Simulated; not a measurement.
# Amorphous Si2O: valence band and core levels

Wanted: XPS lines and valence band of amorphous Si2O, from a random start taken through short hot and cool dynamics.

Calculated with an electronic-structure code; DFT, PBEsol, plane-wave PAW, default files, scalar-relativistic.

Most raw output is cut from this account.

## (1) Starting point

The cell holds 30 atoms: 20 Si and 10 O. Cell: a = 8.167 Å, b = 8.167 Å, c = 8.167 Å, α = 90.0°, β = 90.0°, γ = 90.0°. How the cell was made: glass; density 2.2 g/cm³; hottest run set to 3200 K; random start, relaxed, three short dynamics runs, relaxed.

## (2) Relaxing the atoms

Random starting positions are first pushed apart, with loose settings.

Input file input.yaml:

```yaml
crystal:
  lattice:
    - [8.1669974226, 0.0, 0.0]
    - [0.0, 8.1669974226, 0.0]
    - [0.0, 0.0, 8.1669974226]
  atoms:
    - { symbol: Si, position: [0.9430561056, 0.5113275528, 0.9762437057] }
    - { symbol: Si, position: [0.0808360239, 0.607355832, 0.3764865844] }
    - { symbol: Si, position: [0.801901207, 0.1745278161, 0.8716352742] }
    - { symbol: Si, position: [0.5439414008, 0.9022150797, 0.4771535238] }
    - { symbol: Si, position: [0.4304962777, 0.7889467175, 0.9841529999] }
    - { symbol: Si, position: [0.1776925858, 0.6088516168, 0.7048647456] }
    - { symbol: Si, position: [0.4978675988, 0.493619834, 0.5002261893] }
    - { symbol: Si, position: [0.9585822861, 0.3499373998, 0.2237711468] }
[... 18 atom lines left out ...]
    - { symbol: O, position: [0.827091881, 0.0370481005, 0.4689729235] }
    - { symbol: O, position: [0.1019211513, 0.0607408977, 0.2637917257] }
    - { symbol: O, position: [0.0223040514, 0.7528849257, 0.8544561314] }
    - { symbol: O, position: [0.7673539551, 0.2682512698, 0.4194953394] }
kpoints:
  mp_grid: { grid: [1, 1, 1] }
scf:
  occupations: { method: fermi_dirac, width: 0.1 }
  n_extra_bands: 21
hamiltonian:
  xc: pbesol
  pseudopotentials: { kind: paw }
output:
  forces: true
basis:
  ecutwfc: 320
relax:
  f_tol: 0.2
  max_steps: 25
```

Command:

```bash
$ dft run input.yaml --threads 3 --pin off --max-ram 8192MiB --backend cpu --events-out ev --progress --plain --runs-dir out
```

Wall time 27 s (3 threads of Intel Xeon at 2.80GHz (Skylake/Cascade Lake), shared host); peak memory 0.43 GiB.

The run stopped before the relaxation met all its tests.

The program's message: “Error: geometry relaxation did not converge after 25 steps: max|allowed force component| = 5.79e-1 eV/Å (threshold 2.0e-1). Raise `relax.max_steps` over both its present limit and 25, loosen `relax.f_ …”

## (3) Dynamics at 3200 K

A short run with the thermostat set to 3200 K, starting from rest and too brief to equilibrate, lets the random network rearrange; the cutoff and mesh are cut down, since only a plausible structure is wanted. It starts from the last accepted geometry of the run before, which hadn't met its force target.

Input file input.yaml:

```yaml
crystal:
  lattice:
    - [8.1669974226, 0.0, 0.0]
    - [0.0, 8.1669974226, 0.0]
    - [0.0, 0.0, 8.1669974226]
  atoms:
    - { symbol: Si, position: [0.9433369, 0.51077046, 0.85149421] }
    - { symbol: Si, position: [0.18364571, 0.62611174, 0.46807104] }
    - { symbol: Si, position: [0.8612721, 0.1591929, 0.80134763] }
    - { symbol: Si, position: [0.50690233, 0.85509712, 0.33171322] }
    - { symbol: Si, position: [0.34016908, 0.7515123, 0.92839946] }
    - { symbol: Si, position: [0.11938427, 0.70903537, 0.73894415] }
    - { symbol: Si, position: [0.48480351, 0.42783802, 0.43708805] }
    - { symbol: Si, position: [0.9258045, 0.44906271, 0.26529995] }
[... 18 atom lines left out ...]
    - { symbol: O, position: [0.8554478, -0.11447218, 0.51597384] }
    - { symbol: O, position: [0.15577781, 0.02402903, 0.5082524] }
    - { symbol: O, position: [-0.03100625, 0.87059682, 0.93495462] }
    - { symbol: O, position: [0.85495925, 0.42852456, 0.45751294] }
kpoints:
  mp_grid: { grid: [1, 1, 1] }
scf:
  occupations: { method: fermi_dirac, width: 0.1 }
  n_extra_bands: 21
hamiltonian:
  xc: pbesol
  pseudopotentials: { kind: paw }
output:
  forces: true
basis:
  ecutwfc: 320
md:
  timestep: 1.5
  n_steps: 150
  ensemble: nvt_langevin
  temperature: 3200
  seed: 0
```

Run time: 2.5 min. Hardware: 3 threads; peak memory 0.46 GiB; 5.8 min of CPU time.

Rows from the run:

| time (fs) | T (K) | potential (meV/atom) |
| --- | --- | --- |
| 0.0 | 0 | 0.0 |
| 15.0 | 800 | 23.4 |
| 30.0 | 885 | 94.7 |
| 45.0 | 1167 | 110.1 |
| 60.0 | 1374 | 161.3 |
| 75.0 | 1548 | 190.8 |
| 90.0 | 1806 | 228.5 |
| 105.0 | 1709 | 298.9 |
| 120.0 | 2220 | 289.8 |
| 135.0 | 2169 | 324.9 |
| 150.0 | 2965 | 277.6 |
| 165.0 | 2259 | 365.3 |
| 180.0 | 2417 | 406.1 |
| 195.0 | 2457 | 426.8 |
| 210.0 | 2549 | 406.4 |
| 225.0 | 2985 | 391.2 |

Mean square displacement at the end: Si 0.45 Å², O 0.82 Å².

Positions (Å) and forces (eV/Å) at 225.0 fs:

```xyz
30
Lattice="8.167 0.000 0.000 0.000 8.167 0.000 0.000 0.000 8.167" Properties=species:S:1:pos:R:3:forces:R:3 pbc="T T T"
Si    8.154    4.750    6.697   -0.062    1.646   -1.298
Si    1.527    5.120    3.529    1.551   -1.950   -0.949
Si    7.556    1.305    5.936   -0.703    3.253    0.028
Si    4.422    7.326    1.895    1.785    0.537    0.349
Si    2.854    6.803    7.477    1.384    0.019   -1.704
Si    1.484    6.406    5.473   -0.851    0.010    0.420
Si    4.162    3.333    2.986    0.866    1.360    0.339
Si    8.436    4.139    0.947    0.262   -0.807    0.655
Si    1.097    2.803    7.060   -0.364   -0.791    0.724
Si    0.351    8.393    4.291    3.674   -0.925   -0.368
Si    6.703    5.651    0.421    1.111   -1.119   -0.370
Si    6.768   -1.180    2.310    0.592    1.957   -1.095
Si    1.389    8.168    8.646   -0.246    0.024    0.858
Si    6.675    3.955    4.387   -0.058    0.365   -0.509
Si    5.210    7.571    4.664    0.477    1.265   -2.772
Si    2.328    7.752    2.463   -1.858    1.080    1.669
Si    4.691    4.509    0.189   -1.398   -0.272    0.380
Si    4.462    1.501    4.284    0.487   -0.128    0.942
Si    5.234    6.337    6.352   -0.512   -1.153    2.530
Si    6.629    8.596    7.768   -1.682   -1.044    0.746
O     3.673    5.931    0.575    0.195    0.160    0.743
O     6.477    2.294    4.795    0.266   -0.153    0.652
O     3.922    3.525    1.392    1.396    0.153   -1.085
O     3.256    4.294    3.911   -2.508    0.813   -0.434
O     1.550    4.568    1.921    0.498    0.785   -0.939
O    -0.151   -0.204    1.691   -0.809   -0.431    2.955
O     6.980   -0.423    3.972   -1.504   -1.895   -1.442
O     1.667    1.020    3.378   -0.721   -2.321    0.783
O     0.055    8.077    7.736    0.152   -0.311   -3.817
O     8.115    4.272    3.493   -1.420   -0.127    2.007
```

The pair distribution g(r) has structure finer than the step of the table below, so its rows give means over 0.25 Å, whole bins alone (the curve runs from 0.0357 to 5.68 Å). Peaks (Å: height): Si–Si 2.394: 2.38, 3.109: 1.41, 3.323: 1.37, 3.537: 1.48, 3.966: 1.40, 4.609: 1.59, 5.538: 1.17; Si–O 1.751: 5.57, 3.466: 1.48, 4.180: 1.50, 5.538: 1.42; O–O 2.394: 1.85, 2.751: 3.41, 2.894: 3.26, 3.823: 2.28, 4.824: 1.37, 5.109: 2.09, 5.538: 2.42.

From the last frames. Table of pair distribution g(r) by r; means over each step:

| r (Å) | Si–Si | Si–O | O–O |
| --- | --- | --- | --- |
| 1.25 | 0 | 0 | 0 |
| 1.50 | 0 | 1.10 | 0 |
| 1.75 | 0 | 4.17 | 0 |
| 2.00 | 0.384 | 0.944 | 0.213 |
| 2.25 | 1.36 | 0.243 | 1.10 |
| 2.50 | 1.44 | 0.242 | 1.28 |
| 2.75 | 0.837 | 0.620 | 2.22 |
| 3.00 | 0.995 | 1.10 | 1.01 |
| 3.25 | 0.967 | 0.993 | 0.460 |
| 3.50 | 1.15 | 1.22 | 0.303 |
| 3.75 | 0.783 | 1.20 | 1.56 |
| 4.00 | 0.901 | 1.15 | 0.739 |
| 4.25 | 1.06 | 1.07 | 0.696 |
| 4.50 | 1.38 | 0.914 | 1.01 |
| 4.75 | 1.07 | 0.797 | 1.06 |
| 5.00 | 0.909 | 0.891 | 1.02 |
| 5.25 | 0.900 | 0.849 | 0.771 |
| 5.50 | 0.844 | 1.27 | 1.25 |

Beyond half the shortest lattice vector, 4.1 Å, g(r) counts periodic images.

This step gave:

| Quantity | Value |
| --- | --- |
| free energy | -18024.1869 eV |
| energy at zero smearing | -18024.0379 eV |
| smearing term TS | 0.2980 eV |
| Fermi energy | 4.958 eV |
| gap by band count | 0.1884 eV |
| symmetry operations | 1 |

## (4) Dynamics at 1760 K

A short run with the thermostat set to 1760 K, starting from rest and too brief to equilibrate, lets it settle further; the cutoff and mesh are cut down, since only a plausible structure is wanted.

Input file input.yaml:

```yaml
crystal:
  lattice:
    - [8.1669974226, 0.0, 0.0]
    - [0.0, 8.1669974226, 0.0]
    - [0.0, 0.0, 8.1669974226]
  atoms:
    - { symbol: Si, position: [0.9983786212, 0.5816680973, 0.8199855842] }
    - { symbol: Si, position: [0.1869461636, 0.6268855165, 0.4321078105] }
    - { symbol: Si, position: [0.9251931849, 0.1597927984, 0.7268527365] }
    - { symbol: Si, position: [0.5414569744, 0.8970758612, 0.2320066629] }
    - { symbol: Si, position: [0.3494260795, 0.8329847571, 0.9155324876] }
    - { symbol: Si, position: [0.1817524285, 0.7843534894, 0.6701636989] }
    - { symbol: Si, position: [0.5095814825, 0.4081230196, 0.3655835666] }
    - { symbol: Si, position: [1.0329114919, 0.5067805266, 0.11596716] }
[... 18 atom lines left out ...]
    - { symbol: O, position: [0.854643504, -0.051760176, 0.4864022513] }
    - { symbol: O, position: [0.2041410549, 0.1249210225, 0.413581032] }
    - { symbol: O, position: [0.0067730288, 0.9889786053, 0.94726231] }
    - { symbol: O, position: [0.993608752, 0.5231221798, 0.4277325721] }
kpoints:
  mp_grid: { grid: [1, 1, 1] }
scf:
  occupations: { method: fermi_dirac, width: 0.1 }
  n_extra_bands: 21
hamiltonian:
  xc: pbesol
  pseudopotentials: { kind: paw }
output:
  forces: true
basis:
  ecutwfc: 320
md:
  timestep: 1.5
  n_steps: 120
  ensemble: nvt_langevin
  temperature: 1760
  seed: 0
```

The job ended after 2.1 min (3 threads; peak memory 0.47 GiB; 4.8 min of CPU time).

The trajectory, sampled:

| time (fs) | T (K) | potential (meV/atom) |
| --- | --- | --- |
| 0.0 | 0 | 0.0 |
| 12.0 | 894 | -79.4 |
| 24.0 | 1133 | -100.3 |
| 36.0 | 1482 | -129.5 |
| 48.0 | 1670 | -139.7 |
| 60.0 | 1657 | -131.1 |
| 72.0 | 1431 | -111.7 |
| 84.0 | 1587 | -96.2 |
| 96.0 | 1432 | -64.1 |
| 108.0 | 1349 | -64.4 |
| 120.0 | 1497 | -97.1 |
| 132.0 | 1666 | -112.3 |
| 144.0 | 1944 | -145.5 |
| 156.0 | 2276 | -160.5 |
| 168.0 | 1576 | -118.5 |
| 180.0 | 1492 | -100.6 |

Mean square displacement at the end: Si 0.37 Å², O 0.66 Å².

Positions (Å) and forces (eV/Å) at 180.0 fs:

```xyz
30
Lattice="8.167 0.000 0.000 0.000 8.167 0.000 0.000 0.000 8.167" Properties=species:S:1:pos:R:3:forces:R:3 pbc="T T T"
Si    8.098    5.082    6.201    0.317   -0.646   -0.380
Si    1.826    5.072    2.906    0.227   -0.827   -0.011
Si    7.746    1.385    5.664   -0.504    1.382   -1.033
Si    5.131    8.281    1.107   -1.235   -0.919   -0.197
Si    3.392    6.987    7.071   -1.138   -0.100    0.024
Si    1.799    6.359    5.403    1.090   -2.471    0.837
Si    4.690    3.552    2.766   -1.526    2.492   -0.187
Si    8.551    3.763    0.812   -0.441    0.219   -0.164
Si    1.108    2.832    6.939   -0.697   -0.642   -0.793
Si    0.698    7.943    4.498   -1.483    1.958   -3.278
Si    7.371    5.667    0.305   -0.901    0.839   -0.258
Si    7.177   -0.312    2.011   -0.241   -0.778    0.983
Si    1.062    8.970    8.580   -0.601   -0.168   -0.482
Si    7.088    3.853    3.942    0.172   -0.465    0.469
Si    4.614    7.775    3.761    0.612    0.839    0.083
Si    2.832    8.156    2.409   -0.544   -0.464   -1.312
Si    4.869    5.297    0.162    1.067   -0.358    0.721
Si    4.816    2.113    4.399    1.291   -2.916    1.411
Si    5.188    7.080    5.827    0.243   -0.875   -0.863
Si    6.398    8.427    7.093   -1.095    0.230    1.376
O     4.483    6.620    1.138    0.577    0.327    0.327
O     6.756    1.755    4.093    0.026    2.264    1.382
O     4.981    3.874    1.184   -0.622    1.122   -0.726
O     3.285    4.502    3.385    2.544   -1.309   -0.529
O     1.838    4.213    1.400    0.938    1.079   -0.606
O    -0.259    1.112    1.518    0.957   -0.927   -1.195
O     7.608   -1.005    3.501    0.858    0.957   -0.259
O     1.555    0.630    3.184   -0.357   -0.375    1.965
O    -0.215    7.838    7.232    2.073    0.323    1.914
O     8.627    3.984    3.253   -1.610    0.208    0.779
```

From the last frames. The pair distribution g(r) by r; read off at these points:

| r (Å) | Si–Si | Si–O | O–O |
| --- | --- | --- | --- |
| 0.04 | 0 | 0 | 0 |
| 0.18 | 0 | 0 | 0 |
| 0.32 | 0 | 0 | 0 |
| 0.46 | 0 | 0 | 0 |
| 0.68 | 0 | 0 | 0 |
| 0.82 | 0 | 0 | 0 |
| 0.96 | 0 | 0 | 0 |
| 1.11 | 0 | 0 | 0 |
| 1.25 | 0 | 0 | 0 |
| 1.39 | 0 | 0 | 0 |
| 1.54 | 0 | 0.963 | 0 |
| 1.68 | 0 | 6.32 | 0 |
| 1.89 | 0 | 1.27 | 0 |
| 2.04 | 0 | 0.0914 | 0 |
| 2.18 | 1.76 | 0.638 | 0 |
| 2.25 | 2.02 | 0.449 | 0 |
| 2.32 | 1.76 | 0.351 | 0.562 |
| 2.47 | 2.00 | 0.312 | 2.00 |
| 2.61 | 1.62 | 0.223 | 0.669 |
| 2.75 | 1.10 | 0.551 | 0.801 |
| 2.97 | 0.733 | 1.85 | 1.03 |
| 3.11 | 2.16 | 1.33 | 0.314 |
| 3.25 | 1.00 | 1.94 | 0.574 |
| 3.39 | 0.592 | 1.09 | 0.658 |
| 3.54 | 1.15 | 1.30 | 0.606 |
| 3.68 | 0.532 | 1.46 | 0.672 |
| 3.82 | 1.53 | 0.778 | 1.04 |
| 4.04 | 1.16 | 0.744 | 0.930 |
| 4.18 | 1.02 | 0.933 | 1.30 |
| 4.32 | 0.548 | 0.892 | 0.325 |
| 4.47 | 1.08 | 1.01 | 1.67 |
| 4.61 | 0.910 | 1.27 | 0.571 |
| 4.75 | 1.14 | 0.772 | 0.604 |
| 4.90 | 1.06 | 1.28 | 0.759 |
| 5.04 | 1.21 | 0.822 | 1.31 |
| 5.25 | 1.36 | 1.75 | 0.715 |
| 5.40 | 0.755 | 1.11 | 0.990 |
| 5.54 | 0.816 | 1.11 | 1.14 |
| 5.68 | 1.09 | 1.07 | 0.470 |

Beyond half the shortest lattice vector, 4.1 Å, g(r) counts periodic images.

This step gave:

- free energy: -18027.2035 eV
- energy at zero smearing: -18027.1096 eV
- smearing term TS: 0.1879 eV
- Fermi energy: 5.106 eV
- gap by band count: 0.4065 eV

## (5) Dynamics at 300 K

A short run with the thermostat set to 300 K, starting from rest and too brief to equilibrate, lets it settle further; the cutoff and mesh are cut down, since only a plausible structure is wanted.

Input file input.yaml:

```yaml
crystal:
  lattice:
    - [8.1669974226, 0.0, 0.0]
    - [0.0, 8.1669974226, 0.0]
    - [0.0, 0.0, 8.1669974226]
  atoms:
    - { symbol: Si, position: [0.9915410945, 0.6222612751, 0.7592585338] }
    - { symbol: Si, position: [0.2235891968, 0.6210560803, 0.3558516442] }
    - { symbol: Si, position: [0.9484689054, 0.1696203195, 0.693562344] }
    - { symbol: Si, position: [0.6282770496, 1.013917771, 0.1355326775] }
    - { symbol: Si, position: [0.4153346616, 0.8555441012, 0.865776632] }
    - { symbol: Si, position: [0.220298716, 0.7785816019, 0.6615661255] }
    - { symbol: Si, position: [0.5742681078, 0.4349263924, 0.3386196604] }
    - { symbol: Si, position: [1.0470603269, 0.4608061216, 0.0993784506] }
[... 18 atom lines left out ...]
    - { symbol: O, position: [0.9315620972, -0.1230314163, 0.4286286821] }
    - { symbol: O, position: [0.1903937209, 0.0771714514, 0.38989725] }
    - { symbol: O, position: [-0.0263464661, 0.9597606377, 0.885547755] }
    - { symbol: O, position: [1.0563070693, 0.4878621446, 0.398337134] }
kpoints:
  mp_grid: { grid: [1, 1, 1] }
scf:
  occupations: { method: fermi_dirac, width: 0.1 }
  n_extra_bands: 21
hamiltonian:
  xc: pbesol
  pseudopotentials: { kind: paw }
output:
  forces: true
basis:
  ecutwfc: 320
md:
  timestep: 1.5
  n_steps: 80
  ensemble: nvt_langevin
  temperature: 300
  seed: 0
```

Elapsed: 80 s, on 3 threads; peak memory 0.47 GiB; 3.1 min of CPU time.

Rows from the run:

| time (fs) | T (K) | potential (meV/atom) |
| --- | --- | --- |
| 0.0 | 0 | 0.0 |
| 7.5 | 323 | -37.1 |
| 16.5 | 704 | -87.2 |
| 24.0 | 799 | -109.0 |
| 31.5 | 670 | -105.5 |
| 40.5 | 827 | -139.5 |
| 48.0 | 765 | -141.0 |
| 55.5 | 587 | -121.5 |
| 64.5 | 551 | -116.5 |
| 72.0 | 590 | -125.6 |
| 79.5 | 625 | -128.0 |
| 88.5 | 444 | -113.2 |
| 96.0 | 499 | -126.0 |
| 103.5 | 499 | -132.7 |
| 112.5 | 527 | -146.8 |
| 120.0 | 619 | -161.3 |

Mean square displacement at the end: Si 0.16 Å², O 0.30 Å².

Positions (Å) and forces (eV/Å) at 120.0 fs:

```xyz
30
Lattice="8.167 0.000 0.000 0.000 8.167 0.000 0.000 0.000 8.167" Properties=species:S:1:pos:R:3:forces:R:3 pbc="T T T"
Si    8.314    4.944    6.227    0.530   -0.587   -0.951
Si    1.968    5.008    3.027    0.184   -0.244   -0.947
Si    7.778    1.599    5.816   -0.534   -0.020   -0.472
Si    4.549    8.143    0.931    0.340   -1.080    0.010
Si    3.443    7.042    6.789    0.962   -0.498   -0.035
Si    1.761    6.282    5.128    0.323   -0.589    1.104
Si    4.864    3.703    2.791    0.157   -0.488    0.748
Si    8.720    4.416    0.566   -1.338   -0.778    0.131
Si    1.109    2.794    7.064   -0.075    0.495    0.227
Si    0.679    8.151    4.394    0.319    0.405   -1.562
Si    7.367    6.291    0.015    0.046   -1.168    0.391
Si    6.998   -0.294    1.808    0.233    0.167    0.707
Si    1.169    8.735    8.426   -0.679   -0.892    0.268
Si    7.129    4.332    4.111    0.293   -0.643    0.115
Si    4.663    8.013    3.503    0.265   -0.280   -0.777
Si    2.393    7.526    2.287    0.165    1.470    0.232
Si    5.051    5.303    0.229    0.095    0.155    0.838
Si    5.012    1.951    4.349    0.691    0.612    0.353
Si    5.380    6.839    5.420   -0.364    0.091    0.401
Si    6.342    8.277    7.084   -0.945    0.182   -0.670
O     4.727    6.394    1.493   -0.248    0.215   -1.161
O     6.883    2.555    4.669   -0.556   -0.066   -0.408
O     5.010    3.883    1.174    0.259    0.493   -0.899
O     3.304    3.995    3.240   -0.697    1.448    0.206
O     1.928    4.857    1.284    1.242    0.322    0.835
O    -0.273    0.975    1.119    0.367   -0.956    0.326
O     7.844   -0.855    3.215   -0.189    1.014   -0.309
O     1.911    0.642    3.371   -1.119   -0.832    0.596
O     0.330    7.412    7.419    0.746    1.913    0.524
O     8.562    4.282    3.171   -0.473    0.139    0.180
```

From the last frames. Pair distribution g(r) against r; read off at these points:

| r (Å) | Si–Si | Si–O | O–O |
| --- | --- | --- | --- |
| 0.04 | 0 | 0 | 0 |
| 0.18 | 0 | 0 | 0 |
| 0.32 | 0 | 0 | 0 |
| 0.46 | 0 | 0 | 0 |
| 0.68 | 0 | 0 | 0 |
| 0.82 | 0 | 0 | 0 |
| 0.96 | 0 | 0 | 0 |
| 1.11 | 0 | 0 | 0 |
| 1.25 | 0 | 0 | 0 |
| 1.39 | 0 | 0 | 0 |
| 1.54 | 0 | 0 | 0 |
| 1.68 | 0 | 6.59 | 0 |
| 1.89 | 0 | 1.90 | 0 |
| 2.04 | 0 | 0 | 0 |
| 2.18 | 0 | 0 | 0 |
| 2.32 | 2.67 | 0.422 | 0 |
| 2.47 | 2.56 | 0 | 0.249 |
| 2.54 | 2.83 | 0.412 | 5.65 |
| 2.61 | 1.39 | 0.279 | 1.56 |
| 2.75 | 0.451 | 0.601 | 1.00 |
| 2.97 | 0.948 | 0.905 | 0 |
| 3.11 | 0.196 | 1.26 | 1.10 |
| 3.18 | 1.84 | 1.24 | 2.85 |
| 3.25 | 1.15 | 1.58 | 0.861 |
| 3.39 | 0.559 | 0.395 | 0.132 |
| 3.54 | 0.364 | 1.94 | 0 |
| 3.68 | 0.784 | 1.20 | 2.02 |
| 3.82 | 0.674 | 0.934 | 1.35 |
| 3.97 | 1.98 | 0.410 | 1.25 |
| 4.04 | 1.02 | 0.814 | 1.58 |
| 4.18 | 1.17 | 1.17 | 2.17 |
| 4.32 | 0.750 | 0.933 | 0 |
| 4.47 | 1.18 | 0.950 | 1.82 |
| 4.54 | 1.29 | 0.718 | 0.516 |
| 4.61 | 0.857 | 1.20 | 0.571 |
| 4.75 | 1.19 | 1.01 | 0.940 |
| 4.90 | 1.08 | 0.744 | 0.823 |
| 5.04 | 0.672 | 1.25 | 2.27 |
| 5.25 | 1.31 | 0.838 | 1.15 |
| 5.40 | 1.03 | 1.02 | 0.834 |
| 5.54 | 0.556 | 1.26 | 0.148 |
| 5.68 | 0.822 | 0.975 | 0.987 |

Beyond half the shortest lattice vector, 4.1 Å, g(r) counts periodic images.

Numbers from this step:

```yaml
free_energy: -18032.0430 eV
energy_at_zero_smearing: -18031.9569 eV
smearing_term_ts: 0.1721 eV
fermi_energy: 5.075 eV
gap_by_band_count: 0.3588 eV
```

(Part 1 of 3 ends here.)

[Logs are printed without paths, hosts, clocks, repeated set-up lines and the standing remarks that a program may print on its own settings, such as how far it seeks lower states.]

[Hosts, paths, dates, database ids (printed as entryN), source tags and the programs' standing remarks are cut or masked in the printed files.]

[Maps of the electrostatic potential energy from the program leave out the sawtooth potential of an applied field or a dipole correction, so their vacuum need not be flat; work functions include it.]
